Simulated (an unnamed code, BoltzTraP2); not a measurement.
# Band extrema and thermoelectric coefficients of RbCuBr2 (invented, CuAu-ordered zincblende type), part 2 of 3

Wanted: the gap, valleys, effective masses and constant-relaxation-time transport of RbCuBr2 (invented, CuAu-ordered zincblende type).

unnamed code; DFT PBEsol, scalar-relativistic, plane waves, PAW.

So far, gap on the ground-state mesh (eV): step 2 (a first look on a coarse mesh) 1.06; step 3 (relaxing cell and atoms) 1.13; step 4 (relaxing cell and atoms, k-mesh 6×6×4, smearing width 0.02 eV) 1.11. The relaxed cell has a = 4.394, c = 7.002 Å (conventional setting).

### 5. Tighter thresholds

The runs that follow take small differences, which need a base closer to rest than an ordinary relaxation gives.

input.yaml reads:

```yaml
crystal:
  lattice:
    - [4.3935328568, 0.0, 0.0]
    - [0.0, 4.3935328568, 0.0]
    - [0.0, 0.0, 7.0020311484]
  atoms:
    - { symbol: Rb, position: [0.0, 0.0, 0.0] }
    - { symbol: Cu, position: [0.5, 0.5, 0.5] }
    - { symbol: Br, position: [0.0, 0.5, 0.338146072] }
    - { symbol: Br, position: [0.5, 0.0, 0.661853928] }
kpoints:
  mp_grid: { grid: [6, 6, 4] }
hamiltonian:
  xc: pbesol
scf:
  occupations: { method: fixed }
output:
  forces: true
  stress: true
  eigenvalues: true
relax:
  adjacent_minimum: "off"
  f_tol: 0.001
  max_steps: 60
  cell: { stress_tol: 0.01 }
```

The run is started by

```bash
$ dft run input.yaml --threads 2 --pin off --max-ram 5120MiB --backend cpu --events-out ev --progress --plain --runs-dir out
```

Numbers of over 12 decimals in the logs are rounded to 6 here.

Log:

```text
[...]
Crystal: 4 atoms, lattice volume = 135.161 Å³
Basis set: ecut = 420 eV, 2663 PW (Γ), exchange–correlation on 60×60×96 points (8 copies of the dense FFT grid, shifted against one another)
Bands: 26, of which v1, the nominal top of the filled ones, is band 21 counted from 1 (20 counted from 0)
Symmetry: 8 space group operations
[...]
k-points: 30 of 144 (time reversal used)
[...]
--- Relaxed structure (2 steps of the walk, 2 accepted, 1 SCFs on fresh bases) ---
[...]
cell:  # Å, volume = 135.1648 Å³
    - [4.393447, 0, 0]
    - [0, 4.393447, 0.0]
    - [0, 0.0, 7.002492]
  atoms:
    - { symbol: Rb, position: [0, 0, 0] }
    - { symbol: Cu, position: [0.5, 0.5, 0.5] }
    - { symbol: Br, position: [0, 0.5, 0.338117] }
    - { symbol: Br, position: [0.5, 0, 0.661883] }
[key lines of the parts left out:]
SCF converged after 8 iterations
Free energy (F): -15282.091754 eV
Fermi energy:    3.996590 eV
P = ⅓ Tr σ = 0.0005 GPa (0.005 kbar)
```

Run time: 8.7 s. Hardware: 2 threads of Intel Xeon 6975P-C (Granite Rapids), shared host; peak memory 0.49 GiB; 17 s of CPU time.

Little changed from the start: no atom moved by 0.005 Å and no cell edge by 0.1 %.

This step gave:

```
pressure : 5.39e-4 GPa
```

### 6. Bands over the whole zone

Transport needs the bands over the whole zone. They are solved at fixed density on 14×14×8 points, with empty bands.

input.yaml reads:

```yaml
crystal:
  lattice:
    - [4.393447205, 0.0, 0.0]
    - [0.0, 4.393447205, 0.0]
    - [0.0, 0.0, 7.0024924315]
  atoms:
    - { symbol: Rb, position: [0.0, 0.0, 0.0] }
    - { symbol: Cu, position: [0.5, 0.5, 0.5] }
    - { symbol: Br, position: [0.0, 0.5, 0.3381170571] }
    - { symbol: Br, position: [0.5, 0.0, 0.6618829429] }
kpoints:
  mp_grid: { grid: [6, 6, 4] }
  band_path:
    path:
      - [[0.0, 0.0, 0.0], [0.0, 0.5, 0.0], [0.5, 0.5, 0.0], [0.0, 0.0, 0.0], [0.0, 0.0, 0.5], [0.0, 0.5, 0.5], [0.5, 0.5, 0.5], [0.0, 0.0, 0.5]]
      - [[0.0, 0.5, 0.0], [0.0, 0.5, 0.5]]
      - [[0.5, 0.5, 0.0], [0.5, 0.5, 0.5]]
    npoints: 8
hamiltonian:
  xc: pbesol
scf:
  occupations: { method: gaussian, width: 0.01 }
  n_extra_bands: 10
output:
  eigenvalues: true
  boltztrap: { nscf_kmesh: [14, 14, 8] }
checkpoint:
  read: start.run
  write: ck
  compress: false
  write_wavefunctions: false
  write_every: 100000
```

Log:

```text
Warning: checkpoint.read: basis.xc_grid differs: saved 2, current 1 (points along each axis for each point of the dense box; where the key is left out runs that use forces, runs that use the stress, dielectric runs by a finite field, finite-displacement phonons, runs of phonons.displacement_patterns under a GGA or a meta-GGA, phonons by method: dfpt, dielectric runs by the response, runs on support functions, runs on [...]
[...]
Crystal: 4 atoms, lattice volume = 135.165 Å³
Basis set: ecut = 420 eV, 2663 PW (Γ)
Bands: 31, of which v1, the nominal top of the filled ones, is band 21 counted from 1 (20 counted from 0)
Symmetry: 8 space group operations
[...]
k-points: 30 of 144 (time reversal used)
[...]
SCF iter   3: F=-15282.091893 eV  HF=-15282.091893 eV  |F-HF|=2.11e-8  |Δ(HF+E_count)|=   1.04e-8  Δρ=1.34e-6  dr2=4.06e-9  ethr=2.23e-11  ⟨swp⟩=1.0  Hψ=2570  notcnv=0
SCF 1 converged in 3 iterations: F = -15282.091893 eV  dr2 = 4.06e-9
[...]
NSCF: frozen V_eff on 75 k-points
[...]
SCF converged after 3 iterations
Free energy (F): -15282.091893 eV
[...]
Internal energy: -15282.091893 eV  (E = F + TS)
E sigma→0 (E₀):  -15282.091893 eV
Fermi energy:    4.552148 eV
[...]
--- Band table (eV; the first three rows and the last of 30) ---
  k-point 0: bands = [... 17 lower, 3.1110, 3.8926, 3.8926, 3.9401, 5.1075, 7.0525, 8.3940, 8.6047, ... 6 higher]
  k-point 1: bands = [... 17 lower, 3.1029, 3.8452, 3.9101, 3.9101, 5.5766, 7.1888, 8.0004, 8.8104, ... 6 higher]
  k-point 2: bands = [... 17 lower, 3.0952, 3.7848, 3.9277, 3.9277, 6.3993, 6.7105, 8.0598, 8.7783, ... 6 higher]
  k-point 29: bands = [... 17 lower, 2.9212, 2.9212, 3.3848, 3.5164, 7.8773, 8.1533, 8.1533, 9.7325, ... 6 higher]
```

The job ended after 14 s (2 threads; peak memory 0.67 GiB).

Numbers from this step:

| Property | Result |
| --- | --- |
| free energy | -15282.0919 eV |
| energy per atom | -3820.5230 eV |
| gap on the ground-state mesh | 1.111 eV |

The electronic bands at the labelled points (eV, zero at the Fermi level of the run; v1 is the highest filled band, c1 the lowest empty one):

| point | v4 | v3 | v2 | v1 | c1 | c2 | c3 | c4 |
| --- | --- | --- | --- | --- | --- | --- | --- | --- |
| Γ | -1.44 | -0.66 | -0.66 | -0.61 | 0.56 | 2.50 | 3.84 | 4.05 |
| halfway | -1.43 | -1.15 | -0.74 | -0.59 | 1.54 | 3.11 | 3.94 | 4.79 |
| X | -1.39 | -1.18 | -0.91 | -0.65 | 2.50 | 3.29 | 3.77 | 5.40 |
| halfway | -1.52 | -1.37 | -1.15 | -0.84 | 3.12 | 3.52 | 3.95 | 4.62 |
| M | -1.63 | -1.63 | -1.11 | -1.09 | 2.71 | 3.73 | 3.73 | 5.96 |
| halfway | -1.42 | -1.27 | -1.08 | -0.69 | 2.41 | 3.88 | 3.88 | 4.96 |
| Γ | -1.44 | -0.66 | -0.66 | -0.61 | 0.56 | 2.50 | 3.84 | 4.05 |
| halfway | -1.45 | -0.71 | -0.64 | -0.64 | 1.02 | 2.64 | 3.45 | 4.26 |
| Z | -1.46 | -0.77 | -0.62 | -0.62 | 1.85 | 2.16 | 3.51 | 4.23 |
| halfway | -1.43 | -1.13 | -0.72 | -0.61 | 2.06 | 2.87 | 3.94 | 4.59 |
| R | -1.38 | -1.17 | -0.90 | -0.67 | 2.14 | 3.63 | 4.45 | 4.78 |
| halfway | -1.53 | -1.36 | -1.09 | -0.89 | 3.13 | 3.95 | 4.15 | 4.65 |
| A | -1.63 | -1.63 | -1.17 | -1.04 | 3.33 | 3.60 | 3.60 | 5.18 |
| halfway | -1.41 | -1.27 | -1.02 | -0.72 | 2.78 | 3.46 | 4.27 | 4.70 |
| Z | -1.46 | -0.77 | -0.62 | -0.62 | 1.85 | 2.16 | 3.51 | 4.23 |
| jump to X | -1.39 | -1.18 | -0.91 | -0.65 | 2.50 | 3.29 | 3.77 | 5.40 |
| halfway | -1.39 | -1.18 | -0.91 | -0.66 | 2.29 | 3.45 | 4.11 | 5.03 |
| R | -1.38 | -1.17 | -0.90 | -0.67 | 2.14 | 3.63 | 4.45 | 4.78 |
| jump to M | -1.63 | -1.63 | -1.11 | -1.09 | 2.71 | 3.73 | 3.73 | 5.96 |
| halfway | -1.63 | -1.63 | -1.13 | -1.07 | 2.98 | 3.66 | 3.66 | 5.59 |
| A | -1.63 | -1.63 | -1.17 | -1.04 | 3.33 | 3.60 | 3.60 | 5.18 |

The path shows an indirect gap of 1.08 eV (valence top between M and Γ, conduction bottom at Γ). The least direct gap is 1.17 eV.

### 7. Search between mesh points

An extremum need not lie on a mesh point. Small steps around each candidate give slope and curvature, and a Newton step moves towards the true extremum.

input.yaml, the sections that differ from step 6:

```yaml
kpoints:
  mp_grid: { grid: [6, 6, 4] }
output:
  eigenvalues: true
  eigenstates:
    kpoints:
      - [0.071428571, 0.142857143, 0.0]
      - [0.107142857, 0.142857143, 0.0]
      - [0.071428571, 0.178571429, 0.0]
      - [0.071428571, 0.142857143, 0.056923187]
      - [0.096682385, 0.168110956, 0.0]
      - [0.096682385, 0.117603329, 0.0]
      - [0.096682385, 0.142857143, 0.040250771]
      - [0.096682385, 0.142857143, -0.040250771]
      - [0.071428571, 0.168110956, 0.040250771]
      - [0.071428571, 0.168110956, -0.040250771]
      - [0.035714286, 0.142857143, 0.0]
      - [0.071428571, 0.107142857, 0.0]
      - [0.071428571, 0.142857143, -0.056923187]
      - [0.046174758, 0.117603329, 0.0]
      - [0.046174758, 0.168110956, 0.0]
      - [0.046174758, 0.142857143, -0.040250771]
      - [0.046174758, 0.142857143, 0.040250771]
      - [0.071428571, 0.117603329, -0.040250771]
      - [0.071428571, 0.117603329, 0.040250771]
# crystal, hamiltonian, scf, checkpoint: as in step 6
```

Log:

```text
[...]
Crystal: 4 atoms, lattice volume = 135.165 Å³
Basis set: ecut = 420 eV, 2663 PW (Γ)
Bands: 31, of which v1, the nominal top of the filled ones, is band 21 counted from 1 (20 counted from 0)
Symmetry: 8 space group operations
[...]
k-points: 30 of 144 (time reversal used)
[...]
SCF iter   3: F=-15282.091893 eV  HF=-15282.091893 eV  |F-HF|=2.11e-8  |Δ(HF+E_count)|=   1.04e-8  Δρ=1.34e-6  dr2=4.06e-9  ethr=2.23e-11  ⟨swp⟩=1.0  Hψ=2570  notcnv=0
SCF 1 converged in 3 iterations: F = -15282.091893 eV  dr2 = 4.06e-9
[...]
SCF converged after 3 iterations
Free energy (F): -15282.091893 eV
[...]
Internal energy: -15282.091893 eV  (E = F + TS)
E sigma→0 (E₀):  -15282.091893 eV
Fermi energy:    4.552148 eV
[...]
--- Band table (eV; the first three rows and the last of 30) ---
  k-point 0: bands = [... 17 lower, 3.1110, 3.8926, 3.8926, 3.9401, 5.1075, 7.0525, 8.3940, 8.6047, ... 6 higher]
  k-point 1: bands = [... 17 lower, 3.1029, 3.8452, 3.9101, 3.9101, 5.5766, 7.1888, 8.0004, 8.8104, ... 6 higher]
  k-point 2: bands = [... 17 lower, 3.0952, 3.7848, 3.9277, 3.9277, 6.3993, 6.7105, 8.0598, 8.7783, ... 6 higher]
  k-point 29: bands = [... 17 lower, 2.9212, 2.9212, 3.3848, 3.5164, 7.8773, 8.1533, 8.1533, 9.7325, ... 6 higher]
```

Wall time 3.4 s (2 threads); peak memory 0.44 GiB; 6.5 s of CPU time.

### 8. Locating the extrema

input.yaml, the sections that differ from step 7:

```yaml
output:
  eigenvalues: true
  eigenstates:
    kpoints:
      - [0.109024463, 0.10469372, 0.0]
      - [0.120929225, 0.10469372, 0.0]
      - [0.109024463, 0.116598481, 0.0]
      - [0.109024463, 0.10469372, 0.018974396]
      - [0.117442401, 0.113111657, 0.0]
      - [0.117442401, 0.096275782, 0.0]
      - [0.117442401, 0.10469372, 0.013416924]
      - [0.117442401, 0.10469372, -0.013416924]
      - [0.109024463, 0.113111657, 0.013416924]
      - [0.109024463, 0.113111657, -0.013416924]
      - [0.097119701, 0.10469372, 0.0]
      - [0.109024463, 0.092788958, 0.0]
      - [0.109024463, 0.10469372, -0.018974396]
      - [0.100606525, 0.096275782, 0.0]
      - [0.100606525, 0.113111657, 0.0]
      - [0.100606525, 0.10469372, -0.013416924]
      - [0.100606525, 0.10469372, 0.013416924]
      - [0.109024463, 0.096275782, -0.013416924]
      - [0.109024463, 0.096275782, 0.013416924]
# crystal, kpoints, hamiltonian, scf, checkpoint: as in step 7
```

Log:

```text
[...]
Crystal: 4 atoms, lattice volume = 135.165 Å³
Basis set: ecut = 420 eV, 2663 PW (Γ)
Bands: 31, of which v1, the nominal top of the filled ones, is band 21 counted from 1 (20 counted from 0)
Symmetry: 8 space group operations
[...]
k-points: 30 of 144 (time reversal used)
[...]
--- Band table (eV; the first three rows and the last of 30) ---
  k-point 0: bands = [... 17 lower, 3.1110, 3.8926, 3.8926, 3.9401, 5.1075, 7.0525, 8.3940, 8.6047, ... 6 higher]
  k-point 1: bands = [... 17 lower, 3.1029, 3.8452, 3.9101, 3.9101, 5.5766, 7.1888, 8.0004, 8.8104, ... 6 higher]
  k-point 2: bands = [... 17 lower, 3.0952, 3.7848, 3.9277, 3.9277, 6.3993, 6.7105, 8.0598, 8.7783, ... 6 higher]
  k-point 29: bands = [... 17 lower, 2.9212, 2.9212, 3.3848, 3.5164, 7.8773, 8.1533, 8.1533, 9.7325, ... 6 higher]
[key lines of the parts left out:]
SCF converged after 3 iterations
Free energy (F): -15282.091893 eV
Fermi energy:    4.552148 eV
```

It took 3.4 s on 2 threads; peak memory 0.47 GiB; 6.6 s of CPU time.

### 9. Effective masses

Central differences along 13 directions give the curvature at each extremum. Two step lengths are used, which the caption names.

input.yaml, the sections that differ from step 8:

```yaml
output:
  eigenvalues: true
  eigenstates:
    kpoints:
      - [0.0, 0.0, 0.0]
      - [0.005593911, 0.0, 0.0]
      - [0.0, 0.005593911, 0.0]
      - [0.0, 0.0, 0.00891585]
      - [0.003955492, 0.003955492, 0.0]
      - [0.003955492, -0.003955492, 0.0]
      - [0.003955492, 0.0, 0.006304458]
      - [0.003955492, 0.0, -0.006304458]
      [... 151 more points cut here ...]
# crystal, kpoints, hamiltonian, scf, checkpoint: as in step 8
```

Log:

```text
[...]
Crystal: 4 atoms, lattice volume = 135.165 Å³
Basis set: ecut = 420 eV, 2663 PW (Γ)
Bands: 31, of which v1, the nominal top of the filled ones, is band 21 counted from 1 (20 counted from 0)
Symmetry: 8 space group operations
[...]
k-points: 30 of 144 (time reversal used)
[...]
SCF iter   3: F=-15282.091893 eV  HF=-15282.091893 eV  |F-HF|=2.11e-8  |Δ(HF+E_count)|=   1.04e-8  Δρ=1.34e-6  dr2=4.06e-9  ethr=2.23e-11  ⟨swp⟩=1.0  Hψ=2570  notcnv=0
SCF 1 converged in 3 iterations: F = -15282.091893 eV  dr2 = 4.06e-9
[...]
SCF converged after 3 iterations
Free energy (F): -15282.091893 eV
[...]
Internal energy: -15282.091893 eV  (E = F + TS)
E sigma→0 (E₀):  -15282.091893 eV
Fermi energy:    4.552148 eV
[...]
--- Band table (eV; the first three rows and the last of 30) ---
  k-point 0: bands = [... 17 lower, 3.1110, 3.8926, 3.8926, 3.9401, 5.1075, 7.0525, 8.3940, 8.6047, ... 6 higher]
  k-point 1: bands = [... 17 lower, 3.1029, 3.8452, 3.9101, 3.9101, 5.5766, 7.1888, 8.0004, 8.8104, ... 6 higher]
  k-point 2: bands = [... 17 lower, 3.0952, 3.7848, 3.9277, 3.9277, 6.3993, 6.7105, 8.0598, 8.7783, ... 6 higher]
  k-point 29: bands = [... 17 lower, 2.9212, 2.9212, 3.3848, 3.5164, 7.8773, 8.1533, 8.1533, 9.7325, ... 6 higher]
```

Run time: 12 s. Hardware: 2 threads; peak memory 0.65 GiB; 23 s of CPU time.

This step gave:

| Quantity | Value |
| --- | --- |
| gap | 1.081 eV |
| least direct gap at the extrema | 1.167 eV |

Principal masses from central differences at 0.008 and 0.03 1/Å; none where several bands meet, where no mass tensor could be fitted or where the gap at the point is too small for a parabola. Band extrema:

| band | point | k1 | k2 | k3 | valleys in the zone | degeneracy | E - E_VBM (eV) | direct gap there (eV) | m1 (m_e) | m2 (m_e) | m3 (m_e) | DOS mass of one valley (m_e) | conductivity mass (m_e) | non-parabolicity (1/eV) |
| --- | --- | --- | --- | --- | --- | --- | --- | --- | --- | --- | --- | --- | --- | --- |
| conduction | Γ | 0 | 0 | 0 | 1 | 1 | 1.081 | 1.167 | 0.304 | 0.304 | 0.346 | 0.318 | 0.317 | - |
| valence | Γ-M 0.22 | 0.1087 | 0.1086 | 0 | 4 | 1 | 0 | 1.594 | 1.7 | 2.16 | 4.39 | 2.52 | 2.34 | - |
| valence | A | -0.5 | -0.5 | -0.5 | 1 | 1 | -0.5101 | 4.361 | 5.02 | 7.76 | 7.76 | 6.71 | 6.56 | - |

Cartesian directions of the cell. Directional masses, by row:

| band | point | branch from the edge | offset from the edge (eV) | m along 100 (m_e) | m along 010 (m_e) | m along 001 (m_e) | m along 110 (m_e) | m along 101 (m_e) | m along 011 (m_e) | m along 111 (m_e) |
| --- | --- | --- | --- | --- | --- | --- | --- | --- | --- | --- |
| conduction | Γ | 1 | 0 | 0.304 | 0.304 | 0.346 | 0.304 | 0.324 | 0.324 | 0.317 |
| valence | Γ-M 0.22 | 1 | 0 | 1.9 | 1.9 | 4.41 | 1.7 | 2.65 | 2.65 | 2.13 |
| valence | A | 1 | 0 | 7.76 | 7.76 | 5.02 | 7.77 | 6.09 | 6.09 | 6.56 |

Band alignment, in eV, zero at the valence-band maximum:

|  | energy (eV) |
| --- | --- |
| conduction Γ | 1.08 |
| valence Γ-M 0.22 | 0.00 |
| valence A | -0.51 |

The refined gap is 1.081 eV, 29 meV under the value on the ground-state mesh, which misses an extremum.

(Part 2 of 3 ends here.)

[Launcher and loader lines and one remark on files are left out of these logs.]

[Logs are printed without paths, hosts, clocks, repeated set-up lines and the standing remarks that a program may print on its own settings, such as how far it seeks lower states.]

[Hosts, paths, dates, database ids (printed as entryN), source tags and the programs' standing remarks are cut or masked in the printed files.]
